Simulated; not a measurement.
# Simulated STM of Rh(210), part 3 of 3

Aim: Tersoff-Hamann images and vacuum spectra of Rh(210).

Plane-wave DFT, r2SCAN, built-in PAW (the session's first sound run).

So far, work function, upper face (eV): step 2 (relaxation) 4.62; step 3 (band densities for the images) 4.63.

**4. A changed input**

Level of this step: plane-wave DFT, r2SCAN, built-in PAW; Tersoff-Hamann images.

A run with a changed input: it repeats the earlier run that gave the images with kpoints.mp_grid.grid from [18, 14, 1] to [5, 4, 1]; its output block differs too.

The input, input.yaml:

```yaml
crystal:
  lattice:
    - [3.8, 0.0, 0.0]
    - [-1.9, 4.24852916, 0.0]
    - [0.0, 0.0, 25.4970583145]
  atoms:
    - { symbol: Rh, position: [0.1, 0.2, 0.3333717912] }
    - { symbol: Rh, position: [0.8, 0.6, 0.3666974329] }
    - { symbol: Rh, position: [0.5, 0.0, 0.4000230747] }
    - { symbol: Rh, position: [0.2013798686, 0.4021266756, 0.4311839655] }
    - { symbol: Rh, position: [0.9024579044, 0.8045027539, 0.4653993809] }
    - { symbol: Rh, position: [0.6009115164, 0.2010702233, 0.4988517017] }
    - { symbol: Rh, position: [0.2979327074, 0.5950042109, 0.5309832208] }
    - { symbol: Rh, position: [-0.0013880193, -0.0037099192, 0.564536116] }
    - { symbol: Rh, position: [0.7028919158, 0.4042194798, 0.5998174112] }
    - { symbol: Rh, position: [0.4008504722, 0.8006671435, 0.6298928345] }
    - { symbol: Rh, position: [0.1008108471, 0.1998127886, 0.659542779] }
kpoints:
  mp_grid: { grid: [5, 4, 1] }
hamiltonian:
  xc: r2scan
scf:
  occupations: { method: fermi_dirac, width: 0.05 }
  convergence: { dr2_threshold: 1.0e-09 }
  n_extra_bands: 23
efield:
  axis: 3
  dipole_correction: true
  ramp_position: 0.97
  ramp_width: 0.06
output:
  band_densities: [{ e_range: [-0.5, 0] }, { e_range: [0, 0.5] }]
  write_potential: true
  write_density: true
  volumetric_format: npy
```

Started as:

```bash
$ dft run input.yaml --threads 4 --pin off --max-ram 12288MiB --backend cpu --events-out ev --progress --plain --runs-dir out
```

Numbers of over 12 decimals in the logs are rounded to 6 here.

Output:

```text
[...]
Crystal: 11 atoms, lattice volume = 411.635 Å³
Basis set: ecut = 500 eV, 10441 PW (Γ), exchange–correlation on 120×144×768 points (64 copies of the dense FFT grid, shifted against one another)
Bands: 117, of which v1, the nominal top of the filled ones, is band 94 counted from 1 (93 counted from 0)
Symmetry: 1 space group operations
[...]
k-points: 11 of 20 (time reversal used)
[...]
SCF iter   1: F=—  HF=-70562.170562 eV  |F-HF|=—  |Δ(HF+E_count)|=         —  Δρ=9.67e-3  dr2=6.58e-1  dr2_τ=1.08e-1  ethr=1.77e-3  p=-0.007 e·Å  D=-3.03e-3 V/Å  ΔV_dip=0.08 eV  dr2_dipole=3.98e-2  V_vac-E_F(+/−)=4.66/4.58 eV  ⟨swp⟩=8.0  Hψ=5637  notcnv=0  defer=46
[...]
SCF iter  17: F=-70562.291410 eV  HF=-70562.291410 eV  |F-HF|=2.62e-10  |Δ(HF+E_count)|=  5.24e-10  Δρ=1.53e-7  dr2=2.76e-10  dr2_τ=8.09e-12  ethr=1.00e-12  p=-0.006 e·Å  D=-2.71e-3 V/Å  ΔV_dip=0.07 eV  dr2_dipole=8.36e-16  V_vac-E_F(+/−)=4.62/4.55 eV  ⟨swp⟩=5.2  Hψ=3203  notcnv=0
SCF 1 converged in 17 iterations: F = -70562.291410 eV  dr2 = 2.76e-10
[...]
SCF converged after 17 iterations
[...]
Free energy (F): -70562.291410 eV
[...]
Internal energy: -70562.130542 eV  (E = F + TS)
E sigma→0 (E₀):  -70562.210976 eV
Entropy (-TS):   -0.160868 eV (-14.624 meV/atom)
Fermi energy:    5.244135 eV
Dipole field:    D = -0.002711 V/Å  (p = -0.006168 e·Å, saw-weighted, corrected)
Work function:   Φ+ = 4.6200 eV   Φ− = 4.5509 eV
[...]
--- Band table (eV; the first three rows and the last of 11) ---
  k-point 0: bands = [... 90 lower, 4.7522, 5.0544, 5.1132, 5.2544, 5.3370, 5.6059, 5.6723, 5.7244, ... 19 higher]
  k-point 1: bands = [... 90 lower, 4.9610, 5.0099, 5.0909, 5.3117, 5.3819, 5.3938, 5.4870, 5.5388, ... 19 higher]
  k-point 2: bands = [... 90 lower, 5.1334, 5.2712, 5.4614, 5.4655, 5.5404, 5.5912, 5.7058, 5.7373, ... 19 higher]
  k-point 10: bands = [... 90 lower, 4.6875, 4.7735, 4.8875, 4.9614, 5.1325, 5.3682, 5.4630, 5.5589, ... 19 higher]
--- Band densities, each state counted as filled ---
  window                                       electrons  max residual (eV)  cut levels
  e_range: [-0.5, 0]                            8.100000             2.3e-6           0
  e_range: [0, 0.5]                            10.400000             3.2e-4           0
```

Wall time 2.2 min (4 threads of Arm Neoverse N1, shared host); peak memory 2.3 GiB; 8.7 min of CPU time.

```
                                      quantity   this run  earlier run  difference
                work function, upper face (eV)      4.620        4.630     -0.0099
                work function, lower face (eV)      4.551        4.563      -0.012
                 dipole along the normal (e·Å)  -0.006168    -0.006003     -1.6e-4
                decay constant at -0.5 V (Å⁻¹)      1.212        1.219     -0.0076
corrugation at -0.5 V, setpoint from 2.5 Å (Å)     0.7056       0.6430       0.063
                decay constant at +0.5 V (Å⁻¹)      1.192        1.190      0.0015
corrugation at +0.5 V, setpoint from 2.5 Å (Å)     0.7379       0.7613      -0.023
```

What moves beyond 0.01 in its unit (for the dipole 0.5 % and 5e-5 e·Å, for corrugations under 0.1 Å a tenth of their size): corrugation at -0.5 V, setpoint from 2.5 Å (+0.0625 Å), dipole along the normal (-0.000164 e·Å), corrugation at +0.5 V, setpoint from 2.5 Å (-0.0234 Å) and work function, lower face (-0.0118 eV).

The change shows in the results, which are not taken further.

**5. The same run with other settings**

Another changed input: it repeats the earlier run that gave the images with scf.algorithm to direct_min; its output block differs too.

input.yaml: that of step 4 with these lines changed.

```diff
@@ -18,3 +18,3 @@
 kpoints:
-  mp_grid: { grid: [5, 4, 1] }
+  mp_grid: { grid: [18, 14, 1] }
 hamiltonian:
@@ -25,2 +25,3 @@
   n_extra_bands: 23
+  algorithm: direct_min
 efield:
```

Output:

```text
scf.n_extra_bands = 23 over 94 filled bands (N_el = 187.0): the run solves 117 bands
Engine: dft, aarch64-unknown-linux-gnu
Pseudopotentials: kind: paw
Pseudopotential: Rh, paw, valence charge 17, recommended cutoff 500 eV (meta_gga), Rh.paw
Functional definition: r2SCAN
  parameter k0 = 0.174
  parameter k1 = 0.065
  parameter a1 = 4.9479
  exchange = r2scan_x(k0 = k0, k1 = k1, a1 = a1)
  correlation = r2scan_c
Error: memory limit exceeded: the `scf loop` phase needs 14.64 GiB against the run's memory maximum of 12.00 GiB; largest carriers: free-energy minimisation 11.23 GiB, wavefunctions 2.33 GiB, unmodelled-tail allowance 0.36 GiB, ion tables 0.26 GiB, plane-wave basis 0.09 GiB; this run sums exchange and correlation above basis.xc_grid: 1 (its plan line states the level, which a resume's fixed deck keeps): xc box scratc [...]
with nothing else changed it takes a maximum of at least 14.64 GiB, with nothing to spare, and 16.11 GiB leaves up to a tenth: --max-ram 16.11GiB where that set the maximum, else more of the term that did, and with no share typed, where 16.11 GiB is over 0.88 of the host's memory or its container's limit, a share of 0.88 or more that holds the maximum too (--max-ram-frac F), where one does; The budget is ten eleventh [...]
```

Run time: 0.86 s. Hardware: 4 threads; peak memory 0.28 GiB.

The input was rejected at the start.

The program's message: “Error: memory limit exceeded: the `scf loop` phase needs 14.64 GiB against the run's memory maximum of 12.00 GiB; largest carriers: free-energy minimisation 11.23 GiB, wavefunctions 2.33 GiB, unmodell …”

**6. Summary of results**

- work function: 4.63 eV
- filled states, sample bias -0.1 V, setpoint the mean density at 2.5 Å: corrugation 0.69 Å, highest over Rh
- filled states, sample bias -0.1 V, setpoint the mean density at 4 Å: corrugation 0.26 Å, highest over Rh
- filled states, sample bias -0.5 V, setpoint the mean density at 2.5 Å: corrugation 0.64 Å, highest over Rh
- filled states, sample bias -0.5 V, setpoint the mean density at 4 Å: corrugation 0.24 Å, highest over Rh
- filled states, sample bias -1 V, setpoint the mean density at 2.5 Å: corrugation 0.59 Å, highest over Rh
- filled states, sample bias -1 V, setpoint the mean density at 4 Å: corrugation 0.22 Å, highest over Rh
- empty states, sample bias +0.1 V, setpoint the mean density at 2.5 Å: corrugation 0.65 Å, highest over Rh
- empty states, sample bias +0.1 V, setpoint the mean density at 4 Å: corrugation 0.23 Å, highest over Rh
- empty states, sample bias +0.5 V, setpoint the mean density at 2.5 Å: corrugation 0.76 Å, highest over Rh
- empty states, sample bias +0.5 V, setpoint the mean density at 4 Å: corrugation 0.31 Å, highest over Rh
- empty states, sample bias +1 V, setpoint the mean density at 2.5 Å: corrugation 0.73 Å, highest over Rh
- empty states, sample bias +1 V, setpoint the mean density at 4 Å: corrugation 0.26 Å, highest over Rh

**Reading.** The bright spots lie over Rh in the filled states and over Rh in the empty states, with corrugations from 0.22 to 0.76 Å. Between 3 and 5 Å the density falls as exp(−2κz) with κ from 1.08 to 1.24 Å⁻¹, so the current drops by a factor of 8.7 to 12 per ångström. On this stepped face the corrugation is mostly the profile of the step. Windows of 0.1 eV or less hold few states of the mesh, so their images are sensitive to sampling. The Tersoff-Hamann model takes an s-wave tip and leaves out forces between tip and sample. Images nearer than 3 Å are at the edge of what it can describe. The in-plane cell was held at the value typed in, not relaxed. Spin-orbit coupling is left out, which matters for the bands of elements this heavy.

[Logs are printed without paths, hosts, clocks, repeated set-up lines and the standing remarks that a program may print on its own settings, such as how far it seeks lower states.]

[Hosts, paths, dates, database ids (printed as entryN), source tags and the programs' standing remarks are cut or masked in the printed files.]
